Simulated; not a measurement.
# NaTaS3 (model cell, started as cubic perovskite with Ta in the octahedra), mode at q = (-0.5, -0.5, -0.5) of 108.6i cm⁻¹, pattern of space group no. 140: energy from the parent against largest atomic shift, fitted and tested on a withheld row

System: NaTaS3 (model cell, started as cubic perovskite with Ta in the octahedra), mode at q = (-0.5, -0.5, -0.5) of 108.6i cm⁻¹, pattern of space group no. 140, 2 Na, 2 Ta and 6 S in the cell. Cell as run: a = 6.837, b = 6.837, c = 6.837 Å, angles 90.0, 60.0, 60.0°, 10 atoms. From the study “NaTaS3 (model cell, started as cubic perovskite with Ta in the octahedra): following an unstable mode”.

Method: DFT PBE, scalar-relativistic, plane waves, PAW; PAW set soft_1. Settings shared by all rows: cutoff 420 eV, 8×8×8 k-mesh, Methfessel-Paxton occupations, smearing width 0.2 eV. Each path keeps the symmetry of its pattern, so a lower phase may lie along a pattern not tried. Spin-orbit coupling is left out, which can matter for the heavy elements here. A phonon run warned that its eigensolver left some bands unconverged in a pass. The starting cell was built on a prototype and not taken from a measurement, so the phase need not exist.

Computed values, one withheld:

| largest atomic shift (Å) | energy from the parent (meV/atom) |
| --- | --- |
| 0 | 0.00 |
| 0.04 | -0.39 |
| 0.08 | -1.58 |
| 0.14 | -4.92 |
| 0.22 | -12.29 |
| 0.32 | -24.28 |
| 0.45 | -39.22 |
| 0.6 | ? |

Choose a law, fit it, and give the withheld energy from the parent (largest atomic shift = 0.6 Å).

**Law.** Measured from the parent, where it is zero, the energy is expanded in even powers of the amplitude, as for a mode whose two signs are alike. In symbols, E = c2 u² + c4 u⁴ + c6 u⁶, with energy from the parent in meV/atom.

**Fit.** Least squares on 6 rows gives c2 = -259.072, c4 = 97.9698 and c6 = 1111.18.

| largest atomic shift (Å) | computed | fit | computed − fit |
| --- | --- | --- | --- |
| 0.04 | -0.39 | -0.414 | 0.024 |
| 0.08 | -1.58 | -1.654 | 0.074 |
| 0.14 | -4.92 | -5.032 | 0.112 |
| 0.22 | -12.29 | -12.184 | -0.106 |
| 0.32 | -24.28 | -24.309 | 0.029 |
| 0.45 | -39.22 | -39.218 | -0.002 |

The quadratic term is negative, so the parent is unstable along this mode; the fit's minimum lies at u = 0.501 Å, 41.3 meV/atom down.

**Prediction.** At largest atomic shift = 0.6 Å the law predicts -28.726 meV/atom. The computed value is -47.95 meV/atom, 19.224 below the prediction (66.9 % of it). The row lies beyond the fitted rows, so this is an extrapolation. The miss is 270 times the rms residual of the fit, 0.071.

So the prediction fails: the law follows the fitted rows but not this one.

Measured cost of this study's runs, whether or not they are used above (PBE, NaTaS3, cutoff 420 eV), all on 4 threads of Arm Neoverse V1, shared host:

| run | atoms | k-mesh | q-mesh | runs | wall time |
| --- | --- | --- | --- | --- | --- |
| SCF | 5 | 4×4×4 | – | 1 | 1.3 s |
| cell relaxation | 5 | 8×8×8 | – | 2 | 5 to 8.2 s each |
| DFPT phonons | 5 | 8×8×8 | – | 1 | 48 s |
| DFPT phonons | 5 | 8×8×8 | 2×2×2 | 1 | 3.6 min |
| SCF | 10 | 8×8×8 | – | 20 | 5.1 to 23 s each |
| cell relaxation | 10 | 8×8×8 | – | 4 | 34 s to 6.2 min each |
| DFPT phonons | 10 | 8×8×8 | – | 1 | 17 min |
| cell relaxation | 10 | 6×6×6 | – | 2 | 23 to 29 s each |
| DFPT phonons | 10 | 6×6×6 | – | 2 | 6.4 to 6.6 min each |

[Hosts, paths, dates, database ids (printed as entryN), source tags and the programs' standing remarks are cut or masked in the printed files.]
